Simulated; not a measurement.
Records of electronic-structure calculations.

**Stack of Mo2CS2 MXene under TiGe2N4, upper layer turned by 180° in a perpendicular field**

The cell holds 12 atoms: 2 S, 2 Mo, 1 C, 4 N, 2 Ge and 1 Ti. Cell: a = 3.060 Å, b = 3.060 Å, c = 34.011 Å, α = 90.0°, β = 90.0°, γ = 120.0°. Regions: layer 1: Mo2CS2 MXene, 5 atoms (2 S, 2 Mo and 1 C); layer 2: TiGe2N4, 7 atoms (4 N, 2 Ge and 1 Ti). Vacuum lies along c.

| Property | Result |
| --- | --- |
| method | plane-wave DFT, PBE-D3(BJ), built-in PAW (and 3 further levels or steps) |
| program | unnamed code |
| settings of one run | cutoff 420 eV, 18×18×1 k-mesh, smearing width 0.02585 eV, 2 layers, stack of Mo2CS2 MXene under TiGe2N4, upper layer turned by 180°, PAW set soft 2 |
| cost | 11 runs, 21 min in all on 4 threads of Intel Xeon Platinum 8375C at 2.90GHz (Ice Lake), shared host (the runs of this entry) |
| notes | The program’s warnings: xc potential rough in thin density. There is no gap over 0.03 eV, with or without the field. The main runs have no spin polarisation; a magnetic state could lie lower and would change these results. The field series itself is without spin-orbit coupling. The outer anions sit over the metal atoms, one of several polytypes of such layers and not the lowest for every compound. The MXene’s terminations sit over the metal atoms of its far layer; the site over carbon or nitrogen, which some compounds prefer, was not run. |
| gap without field | none |
| work function, upper face | 5.58 eV |
| step between the vacuum levels | 0.491 eV |
| equivalent conductor thickness, atoms held | 17.5 Å |
| largest split over 2k that stays linear in k at 0.1 V/Å | 0.0717 eV Å |

The induced dipole equals that of a perfect conductor 17.51 Å thick, while the outer atoms lie 16.01 Å apart. The two faces differ: the vacuum level above lies 0.49 eV higher than the one below.

[Hosts, paths, dates, database ids (printed as entryN), source tags and the programs' standing remarks are cut or masked in the printed files.]

[Maps of the electrostatic potential energy from the program leave out the sawtooth potential of an applied field or a dipole correction, so their vacuum need not be flat; planar profiles and work functions include it.]
